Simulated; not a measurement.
# From contact to tunnelling in a linear Sn-Te chain

Aim: how does the conductance of a linear Sn-Te chain fall as one bond is opened?

Method: DFT PBE, plane waves, PAW; relaxation of a chain's period, in the first sound run; inputs show where later runs differ.

**1. Set-up**

The cell holds 2 atoms: 1 Sn and 1 Te. Cell: a = 7.500 Å, b = 7.500 Å, c = 5.374 Å, α = 90.0°, β = 90.0°, γ = 90.0°. Vacuum lies along a and b. The structure's axis is c.

**2. The relaxed wire**

Band widths follow the bond lengths, so the chain is relaxed first. The atoms and the third cell vector are free; the box across stays fixed as vacuum. Moments are seeded so that a magnetic state can form if it lies lower. A Fermi-Dirac smearing is set since the result may be a metal. The pressure printed is a third of the stress's trace over the whole box, vacuum included; only the stress along the axis is relaxed.

input.yaml reads:

```yaml
crystal:
  lattice:
    - [7.5, 0.0, 0.0]
    - [0.0, 7.5, 0.0]
    - [0.0, 0.0, 5.3738]
  atoms:
    - { symbol: Sn, position: [0.5, 0.5, 0.0], spin: 0.5 }
    - { symbol: Te, position: [0.5, 0.5, 0.5] }
magnetization:
  spin_polarized: true
kpoints:
  mp_grid: { grid: [1, 1, 15] }
scf:
  occupations: { method: fermi_dirac, width: 0.05 }
hamiltonian:
  xc: pbe
relax:
  cell: { fix: [a, b, alpha, beta, gamma] }
  max_steps: 60
```

Run with:

```console
$ dft run input.yaml --threads 4 --pin off --max-ram 8192MiB --backend cpu --events-out ev --progress --plain --runs-dir out
```

Numbers of over 12 decimals in the logs are rounded to 6 here.

Log:

```text
Engine: dft, aarch64-unknown-linux-gnu
Pseudopotentials: kind: paw
Pseudopotential: Sn, paw, valence charge 14, recommended cutoff 420 eV (normal), Sn.paw
Pseudopotential: Te, paw, valence charge 16, recommended cutoff 420 eV (normal), Te.paw
Functional definition: PBE
  parameter kappa = 0.804
  parameter beta = 0.066725
  exchange = pbe_x(kappa = kappa, mu = beta*pi^2/3)
  correlation = pbe_c(beta = beta)
Crystal: 2 atoms, lattice volume = 302.276 Å³
Basis set: ecut = 420 eV, 5937 PW (Γ), exchange–correlation on 108×108×72 points (8 copies of the dense FFT grid, shifted against one another)
Bands: 20, of which v1, the nominal top of the filled ones, is band 15 counted from 1 (14 counted from 0)
Symmetry: 16 space group operations
Space group: P4/mmm (ITA 123), of the structure as read, at distance tolerance 6.7e-5 Å
Magnetic group: BNS 123.339 (UNI 999), of the structure as read, at distance tolerance 6.7e-5 Å
k-points: 8 of 15
Non-local potential: Sn, projectors of the file, l = 0: 2, l = 1: 2, l = 2: 2, l = 3: 2
Non-local potential: Te, projectors of the file, l = 0: 2, l = 1: 2, l = 2: 2, l = 3: 2
PAW form: soft (Blöchl's): semilocal exchange-correlation on the pseudo side does not see the compensation charge
PAW one-centre angular grid: Sn, 590 points (default); XC on 64 Gauss nodes
PAW one-centre angular grid: Te, 590 points (default); XC on 64 Gauss nodes
Initial density: superposition of atomic densities (neutral atoms: chi_scale 0, normalization atom)
Starting moments: Σ|m| = 0.5 μB on 1 of 2 sites
Initial wavefunctions: pseudopotential atomic-orbital guess
Functional: x = pbe(κ = 0.804, μ = 0.219515), c = pbe(β = 0.066725)
SCF iter   1: F=—  HF=-13002.877606 eV  |F-HF|=—  |Δ(HF+E_count)|=         —  Δρ=9.52e-3 (↑9.52e-3 ↓8.46e-3)  dr2=1.21e0  dr2_m=1.49e-1  M=0.203 μB ∫|m|=0.212 μB  β_m=0.30  ethr=3.10e-3  ⟨swp⟩=8.2  Hψ=1871  notcnv=0
preconditioner: auto → LDOS  [metal: Δε(μ)=0.099 eV  Ē_g=6.462 eV  σ=0.050 eV  W_gap=0.45  n_scr=30 (ndim 8)  ℏωp=6.0 eV  f_vac=0.633  D(μ)=3.49/eV (n_scr^D=18)]
spin=Collinear: LDOS preconditioning applied to the charge; magnetization (m = ρ↑ − ρ↓) channel mixes plain (no charge-response kernel on spin).
SCF iter   2: F=—  HF=-13002.753921 eV  |F-HF|=—  |Δ(HF+E_count)|=   1.24e-1  Δρ=6.81e-3 (↑6.81e-3 ↓6.03e-3)  dr2=6.47e-1  dr2_m=7.34e-2  M=0.240 μB ∫|m|=0.247 μB  β_m=0.30  ethr=3.10e-3  ⟨swp⟩=1.0  Hψ=448  notcnv=0
SCF iter   3: F=—  HF=-13002.607392 eV  |F-HF|=—  |Δ(HF+E_count)|=   1.47e-1  Δρ=4.06e-3 (↑4.06e-3 ↓4.03e-3)  dr2=4.04e-2  dr2_m=3.73e-2  M=0.193 μB ∫|m|=0.216 μB  β_m=0.30  ethr=2.16e-3  ⟨swp⟩=2.9  Hψ=471  notcnv=0
SCF iter   4: F=—  HF=-13002.610345 eV  |F-HF|=—  |Δ(HF+E_count)|=   2.95e-3  Δρ=2.74e-3 (↑2.64e-3 ↓2.74e-3)  dr2=4.69e-3  dr2_m=1.86e-2  M=0.197 μB ∫|m|=0.225 μB  β_m=0.30  ethr=1.35e-4  ⟨swp⟩=2.3  Hψ=554  notcnv=0  defer=5
SCF iter   5: F=—  HF=-13002.614742 eV  |F-HF|=—  |Δ(HF+E_count)|=   4.40e-3  Δρ=1.86e-3 (↑1.84e-3 ↓1.86e-3)  dr2=1.09e-3  dr2_m=9.20e-3  M=0.208 μB ∫|m|=0.237 μB  β_m=0.30  ethr=1.56e-5  ⟨swp⟩=2.0  Hψ=467  notcnv=0  defer=5
SCF iter   6: F=—  HF=-13002.616573 eV  |F-HF|=—  |Δ(HF+E_count)|=   1.83e-3  Δρ=1.32e-3 (↑1.32e-3 ↓1.25e-3)  dr2=1.87e-4  dr2_m=4.58e-3  M=0.219 μB ∫|m|=0.250 μB  β_m=0.30  ethr=3.64e-6  ⟨swp⟩=2.0  Hψ=507  notcnv=0  defer=5
SCF iter   7: F=—  HF=-13002.617224 eV  |F-HF|=—  |Δ(HF+E_count)|=   6.52e-4  Δρ=9.20e-4 (↑9.20e-4 ↓8.96e-4)  dr2=5.05e-5  dr2_m=2.28e-3  M=0.231 μB ∫|m|=0.265 μB  β_m=1.00  ethr=6.23e-7  ⟨swp⟩=2.2  Hψ=445  notcnv=0  defer=5
SCF iter   8: F=—  HF=-13002.618198 eV  |F-HF|=—  |Δ(HF+E_count)|=   9.74e-4  Δρ=2.46e-4 (↑2.25e-4 ↓2.46e-4)  dr2=8.18e-6  dr2_m=1.53e-4  M=0.277 μB ∫|m|=0.318 μB  β_m=1.00  ethr=1.68e-7  ⟨swp⟩=3.0  Hψ=563  notcnv=0  defer=5
SCF iter   9: F=—  HF=-13002.619589 eV  |F-HF|=—  |Δ(HF+E_count)|=   1.39e-3  Δρ=2.89e-4 (↑2.70e-4 ↓2.89e-4)  dr2=7.50e-6  dr2_m=2.16e-4  M=0.331 μB ∫|m|=0.380 μB  β_m=1.00  ethr=2.73e-8  ⟨swp⟩=3.4  Hψ=618  notcnv=0  defer=5
SCF iter  10: F=—  HF=-13002.621254 eV  |F-HF|=—  |Δ(HF+E_count)|=   1.67e-3  Δρ=2.95e-4 (↑2.95e-4 ↓2.92e-4)  dr2=2.27e-6  dr2_m=2.38e-4  M=0.387 μB ∫|m|=0.446 μB  β_m=1.00  ethr=2.50e-8  ⟨swp⟩=3.5  Hψ=624  notcnv=0  defer=5
SCF iter  11: F=—  HF=-13002.622899 eV  |F-HF|=—  |Δ(HF+E_count)|=   1.64e-3  Δρ=2.66e-4 (↑2.54e-4 ↓2.66e-4)  dr2=4.54e-6  dr2_m=1.87e-4  M=0.434 μB ∫|m|=0.505 μB  β_m=1.00  ethr=7.57e-9  ⟨swp⟩=4.2  Hψ=737  notcnv=0  defer=5
SCF iter  12: F=—  HF=-13002.624076 eV  |F-HF|=—  |Δ(HF+E_count)|=   1.18e-3  Δρ=1.96e-4 (↑1.86e-4 ↓1.96e-4)  dr2=2.90e-6  dr2_m=1.01e-4  M=0.466 μB ∫|m|=0.549 μB  β_m=1.00  ethr=7.57e-9  ⟨swp⟩=4.1  Hψ=752  notcnv=0  defer=5
SCF iter  13: F=—  HF=-13002.624667 eV  |F-HF|=—  |Δ(HF+E_count)|=   5.91e-4  Δρ=1.24e-4 (↑1.24e-4 ↓1.17e-4)  dr2=1.31e-6  dr2_m=4.01e-5  M=0.483 μB ∫|m|=0.577 μB  β_m=1.00  ethr=7.57e-9  ⟨swp⟩=4.1  Hψ=705  notcnv=0  defer=5
SCF iter  14: F=—  HF=-13002.624920 eV  |F-HF|=—  |Δ(HF+E_count)|=   2.53e-4  Δρ=7.90e-5 (↑6.06e-5 ↓7.90e-5)  dr2=8.04e-6  dr2_m=1.31e-5  M=0.493 μB ∫|m|=0.593 μB  β_m=0.30  ethr=4.37e-9  ⟨swp⟩=3.7  Hψ=694  notcnv=0  defer=5
Mixer restart at iter 14: flushing history
spin-set hold released at iteration 14 (site moments contracting): the magnetisation degrees of freedom join the quasi-Newton model from the next iteration; the mixer history was flushed
SCF iter  15: F=—  HF=-13002.624949 eV  |F-HF|=—  |Δ(HF+E_count)|=   2.88e-5  Δρ=6.51e-5 (↑5.51e-5 ↓6.51e-5)  dr2=2.60e-6  dr2_m=9.85e-6  M=0.494 μB ∫|m|=0.596 μB  β_m=0.65  ethr=4.37e-9  ⟨swp⟩=2.4  Hψ=484  notcnv=0  defer=5
SCF iter  16: F=—  HF=-13002.625015 eV  |F-HF|=—  |Δ(HF+E_count)|=   6.62e-5  Δρ=2.41e-5 (↑2.34e-5 ↓2.41e-5)  dr2=1.07e-7  dr2_m=1.55e-6  M=0.499 μB ∫|m|=0.606 μB  β_m=0.82  ethr=4.37e-9  ⟨swp⟩=3.6  Hψ=685  notcnv=0  defer=5
SCF iter  17: F=—  HF=-13002.625025 eV  |F-HF|=—  |Δ(HF+E_count)|=   9.65e-6  Δρ=7.45e-6 (↑7.45e-6 ↓5.66e-6)  dr2=7.84e-8  dr2_m=1.14e-7  M=0.501 μB ∫|m|=0.610 μB  β_m=0.91  ethr=3.33e-10  ⟨swp⟩=6.1  Hψ=1186  notcnv=0
SCF iter  18: F=—  HF=-13002.625025 eV  |F-HF|=—  |Δ(HF+E_count)|=   6.83e-7  Δρ=6.64e-7 (↑6.40e-7 ↓6.64e-7)  dr2=3.03e-9  dr2_m=5.02e-10  M=0.502 μB ∫|m|=0.611 μB  β_m=0.85  ethr=2.61e-10  ⟨swp⟩=5.5  Hψ=1076  notcnv=0
SCF iter  19: F=-13002.625025 eV  HF=-13002.625025 eV  |F-HF|=4.55e-11  |Δ(HF+E_count)|=  6.75e-10  Δρ=1.85e-7 (↑1.85e-7 ↓1.32e-7)  dr2=1.21e-10  dr2_m=4.57e-11  M=0.502 μB ∫|m|=0.611 μB  ethr=1.01e-11  ⟨swp⟩=3.4  Hψ=885  notcnv=0
SCF 1 converged in 19 iterations: F = -13002.625025 eV  dr2 = 1.21e-10
[...]
iter 8 did not close the SCF: its close was put off for a magnetic moment that had not settled (scf_convergence_deferred on its scf_iter line)
SCF iter   8: F=-13002.720476 eV  HF=-13002.720476 eV  |F-HF|=2.47e-10  |Δ(HF+E_count)|=   1.33e-7  Δρ=1.36e-6 (↑1.36e-6 ↓1.07e-6)  dr2=1.21e-8  dr2_m=3.59e-9  M=0.434 μB ∫|m|=0.534 μB  β_m=0.94  ethr=3.85e-11  ⟨swp⟩=1.6  Hψ=1107  notcnv=0
SCF iter   9: F=-13002.720477 eV  HF=-13002.720477 eV  |F-HF|=6.18e-11  |Δ(HF+E_count)|=   1.46e-8  Δρ=1.73e-7 (↑1.73e-7 ↓1.38e-7)  dr2=5.75e-11  dr2_m=6.27e-11  M=0.434 μB ∫|m|=0.534 μB  ethr=3.85e-11  ⟨swp⟩=1.8  Hψ=1017  notcnv=0
SCF 2 converged in 9 iterations: F = -13002.720477 eV  dr2 = 5.75e-11
relax step   2: F+E_penalty+E_count = -13002.72047651 eV  Δ(F+E_penalty+E_count) = -9.545e-2 eV  max|allowed force component| = 4.102e-29 eV/Å  Δτ_max = 0.0000 Å  P = +0.140 GPa  Ω = 316.827 Å³  energy of the carried Pulay correction = -6.852e-4 eV  fix = [a, b, alpha, beta, gamma]  reactions: a +0.186, b +0.186 GPa  (9 SCF iters, dr2 threshold 2.00e-7 eV, accepted)
Basis set: ecut = 420 eV, 6211 PW (Γ), exchange–correlation on 108×108×80 points (8 copies of the dense FFT grid, shifted against one another)
Initial wavefunctions: pseudopotential atomic-orbital guess (no wavefunctions were taken with the density)
iter 1 solved again at ethr=4.06e-7 eV; its pass at ethr=3.10e-3 eV (dr2=1.22e-4 eV) is discarded
SCF iter   1: F=—  HF=-13002.718938 eV  |F-HF|=—  |Δ(HF+E_count)|=         —  Δρ=5.06e-5 (↑5.06e-5 ↓5.06e-5)  dr2=1.16e-6  dr2_m=1.29e-9  M=0.434 μB ∫|m|=0.534 μB  β_m=0.30  ethr=4.06e-7  ⟨swp⟩=3.1  Hψ=2616  notcnv=0
preconditioner: auto → Resta (q_TF=auto, 1.842 Å⁻¹)  ε∞=1.8  [insulator: Δε(μ)=0.135 eV  Ē_g=7.465 eV  σ=0.050 eV  W_gap=0.50  n_scr=30 (ndim 8)  ℏωp=6.6 eV  f_vac=0.652  D(μ)=2.45/eV (n_scr^D=6)  ε∞_Penn≈1.8  vacuum switching on, ρ_ref=4.0e-3 e/Å³]
spin=Collinear: Resta preconditioning applied to the charge; magnetization (m = ρ↑ − ρ↓) channel mixes plain (no charge-response kernel on spin).
SCF iter   2: F=—  HF=-13002.719938 eV  |F-HF|=—  |Δ(HF+E_count)|=   1.00e-3  Δρ=3.53e-5 (↑3.53e-5 ↓3.53e-5)  dr2=4.98e-7  dr2_m=3.93e-10  M=0.434 μB ∫|m|=0.534 μB  β_m=0.55  ethr=3.87e-9  ⟨swp⟩=2.3  Hψ=540  notcnv=0
SCF iter   3: F=—  HF=-13002.721027 eV  |F-HF|=—  |Δ(HF+E_count)|=   1.09e-3  Δρ=6.15e-6 (↑6.15e-6 ↓6.14e-6)  dr2=4.78e-8  dr2_m=1.23e-10  M=0.434 μB ∫|m|=0.534 μB  β_m=0.54  ethr=1.66e-9  ⟨swp⟩=2.6  Hψ=655  notcnv=0
SCF iter   4: F=—  HF=-13002.721034 eV  |F-HF|=—  |Δ(HF+E_count)|=   6.78e-6  Δρ=1.75e-6 (↑1.72e-6 ↓1.75e-6)  dr2=8.12e-9  dr2_m=5.25e-11  M=0.434 μB ∫|m|=0.534 μB  β_m=0.73  ethr=1.59e-10  ⟨swp⟩=3.2  Hψ=571  notcnv=0
SCF iter   5: F=—  HF=-13002.721038 eV  |F-HF|=—  |Δ(HF+E_count)|=   3.75e-6  Δρ=3.47e-7 (↑3.47e-7 ↓3.06e-7)  dr2=3.27e-9  dr2_m=2.33e-11  M=0.434 μB ∫|m|=0.534 μB  β_m=0.63  ethr=2.71e-11  ⟨swp⟩=3.0  Hψ=623  notcnv=0
SCF iter   6: F=—  HF=-13002.721038 eV  |F-HF|=—  |Δ(HF+E_count)|=   1.17e-8  Δρ=6.33e-8 (↑6.30e-8 ↓6.33e-8)  dr2=9.93e-11  dr2_m=1.05e-12  M=0.434 μB ∫|m|=0.534 μB  β_m=0.73  ethr=1.09e-11  ⟨swp⟩=2.0  Hψ=408  notcnv=0
SCF iter   7: F=—  HF=-13002.721022 eV  |F-HF|=—  |Δ(HF+E_count)|=   1.58e-5  Δρ=3.93e-7 (↑2.04e-7 ↓3.93e-7)  dr2=9.18e-10  dr2_m=2.13e-10  M=0.434 μB ∫|m|=0.534 μB  β_m=0.73  ethr=1.00e-12  ⟨swp⟩=9.1  Hψ=1751  notcnv=0
SCF iter   8: F=—  HF=-13002.721022 eV  |F-HF|=—  |Δ(HF+E_count)|=  1.51e-10  Δρ=3.91e-7 (↑2.04e-7 ↓3.91e-7)  dr2=8.98e-10  dr2_m=2.10e-10  M=0.434 μB ∫|m|=0.534 μB  β_m=0.86  ethr=1.00e-12  ⟨swp⟩=1.5  Hψ=335  notcnv=0
SCF iter   9: F=—  HF=-13002.721022 eV  |F-HF|=—  |Δ(HF+E_count)|=  2.84e-10  Δρ=3.85e-7 (↑2.03e-7 ↓3.85e-7)  dr2=8.66e-10  dr2_m=2.07e-10  M=0.434 μB ∫|m|=0.534 μB  β_m=0.93  ethr=1.00e-12  ⟨swp⟩=1.2  Hψ=323  notcnv=0
SCF iter  10: F=—  HF=-13002.721022 eV  |F-HF|=—  |Δ(HF+E_count)|=  7.64e-10  Δρ=3.42e-7 (↑2.35e-7 ↓3.42e-7)  dr2=6.47e-10  dr2_m=1.57e-10  M=0.434 μB ∫|m|=0.534 μB  β_m=0.97  ethr=1.00e-12  ⟨swp⟩=2.6  Hψ=535  notcnv=0
SCF iter  11: F=—  HF=-13002.721022 eV  |F-HF|=—  |Δ(HF+E_count)|=  2.07e-10  Δρ=3.26e-7 (↑2.09e-7 ↓3.26e-7)  dr2=5.78e-10  dr2_m=1.49e-10  M=0.434 μB ∫|m|=0.534 μB  β_m=0.70  ethr=1.00e-12  ⟨swp⟩=1.0  Hψ=320  notcnv=0
SCF iter  12: F=—  HF=-13002.721022 eV  |F-HF|=—  |Δ(HF+E_count)|=   2.77e-9  Δρ=1.79e-7 (↑9.94e-8 ↓1.79e-7)  dr2=1.76e-10  dr2_m=4.72e-11  M=0.434 μB ∫|m|=0.534 μB  β_m=0.85  ethr=1.00e-12  ⟨swp⟩=2.2  Hψ=469  notcnv=0
SCF iter  13: F=-13002.721022 eV  HF=-13002.721022 eV  |F-HF|=0.00e0  |Δ(HF+E_count)|=  7.17e-10  Δρ=4.00e-8 (↑3.13e-8 ↓4.00e-8)  dr2=6.35e-12  dr2_m=1.61e-12  M=0.434 μB ∫|m|=0.534 μB  ethr=1.00e-12  ⟨swp⟩=5.4  Hψ=1500  notcnv=0
SCF 3 converged in 13 iterations: F = -13002.721022 eV  dr2 = 6.35e-12
relax step   3: F+E_penalty+E_count = -13002.72102196 eV  Δ(F+E_penalty+E_count) = -5.454e-4 eV  max|allowed force component| = 6.311e-30 eV/Å  Δτ_max = 0.0000 Å  P = +0.139 GPa  Ω = 316.827 Å³  fix = [a, b, alpha, beta, gamma]  reactions: a +0.185, b +0.185 GPa  stress off target by 4.59e-2 GPa on what of the cell is left free  SCF on the basis re-selected at this cell (its energy is not comparable with the rows above)  (13 SCF iters)
basis re-selected at this cell: Δ(F+E_penalty+E_count) = -5.454e-4 eV, ΔP = -0.002 GPa vs the last step (what re-selecting the basis moved, of the pressure what is left beyond the Pulay correction that the steps carried, after the strain that the cell walked since its last selection, with what the two solves' SCF thresholds leave and, on support functions, any second-order correction that the steps lacked; it is no measure of the basis error at this ecutwfc). The dense FFT grid was sized anew with the basis: this SCF ran on 54×54×40 points, the steps before it on 54×54×36, so part of this shift can come from that change (see relax.cell in the input reference). [rest of the remark cut]
SCF converged after 13 iterations
Magnetization: 0.4343 μB (15.2172 up, 14.7828 down)
Absolute magnetization: 0.5379 μB (∫|ρ↑−ρ↓|, with the PAW one-centre terms)
Spin contamination: 0.0089 ħ² per cell (⟨S²⟩ above its minimum at these occupations)
Per-site moments (μB) at R_I (Å): [(0.145638, 1.161700), (-0.014006, 1.161700)]
Free energy (F): -13002.721022 eV
Harris-Foulkes:  -13002.721022 eV  (|F-HF|=0.00e0)
Internal energy: -13002.701845 eV  (E = F + TS)
E sigma→0 (E₀):  -13002.711433 eV
Entropy (-TS):   -0.019177 eV (-9.588 meV/atom)
Fermi energy:    -1.505657 eV
--- Per-component energies (eV) ---
  E_band       = -676.905050
  E_kinetic    = 364.097195
  E_local      = -5604.771518  (includes V_loc(G=0)·N_el)
  E_nonlocal   = -342.977312
  E_hartree    = 2917.437401
  E_xc         = -504.977200
  E_vxc        = -197.095766  (∫ρ·V_xc dr)
  E_paw        = -8796.016879  (= ΣΔE_a)
  E_vpaw       = -731.032233  (= ΣTr[D̂ρ^β])
  E_aug_tail   = -0.000184  (compensation charges beyond the density's cutoff)
  E_ewald      = -1035.493348
  E_smearing   = -0.019177  (= −TS)
  E_closure    = -0.000000  (closes the sum)
  Σ components = -13002.721022   (vs F -13002.721022, Δ=0.00e0)
--- Forces (eV/Å), atoms counted from 1 ---
  atom   1  Sn     0.00000000     0.00000000     0.00000000
  atom   2  Te     0.00000000     0.00000000     0.00000000
  max |Σ_I F_I| component: 8.84e-29 eV/Å
--- Stress (GPa, compression-positive) ---
        0.185101       0.000000       0.000000
        0.000000       0.185101       0.000000
        0.000000       0.000000       0.045864
  P = ⅓ Tr σ = 0.1387 GPa (1.387 kbar)
--- Relaxed structure (2 steps of the walk, 2 accepted, 1 SCFs on fresh bases) ---
  F+E_penalty+E_count = -13002.72102196 eV   max|allowed force component| = 6.311e-30 eV/Å   (the final SCF, on the basis selected at the relaxed cell)
  cell:  # Å, volume = 316.8274 Å³
    - [7.5, 0.0, 0.0]
    - [0.0, 7.5, 0.0]
    - [0.0, 0.0, 5.632486]
  atoms:
    - { symbol: Sn, position: [0.5, 0.5, 0.0] }
    - { symbol: Te, position: [0.5, 0.5, 0.500000] }
```

The job ended after 12 s (4 threads of Arm Neoverse V1, shared host; peak memory 0.62 GiB).

Relaxation path:

```tsv
step	energy less that of the first step (eV)	largest force component (eV/Å)	pressure (GPa)	volume (Å³)
1	0.0000	0.0000	0.95	302.28
2	-0.0955	0.0000	0.14	316.83
3*	-0.0960	0.0000	0.14	316.83
```

Relaxation steps marked * repeat the geometry before them on a plane-wave basis chosen anew for their cell, so energy and pressure can jump there.

The run keeps the 16 symmetry operations that it works with, so distortions that break them were not tested.

```tsv
cell as run	before	after	change
c (Å)	5.374	5.632	+4.8 %
```

Final coordinates:

```xyz
2
Lattice="7.5000 0.0000 0.0000 0.0000 7.5000 0.0000 0.0000 0.0000 5.6325" Properties=species:S:1:pos:R:3
Sn    3.7500    3.7500    0.0000
Te    3.7500    3.7500    2.8162
```

This step gave:

| Quantity | Value |
| --- | --- |
| energy at zero smearing | -13002.7114 eV |
| total moment | 0.4343 μB |
| absolute moment | 0.5379 μB |
| cell length along the wire | 5.632 Å |

Site moment by atom:

```tsv
atom	site moment (μB)
Sn1	0.146
Te2	-0.014
```

The cell's length comes to 5.632 Å with an absolute moment of 0.54 μB a cell.

(Continued in part 2 of 5.)

[Logs are printed without paths, hosts, clocks, repeated set-up lines and the standing remarks that a program may print on its own settings, such as how far it seeks lower states.]

[Hosts, paths, dates, database ids (printed as entryN), source tags and the programs' standing remarks are cut or masked in the printed files.]
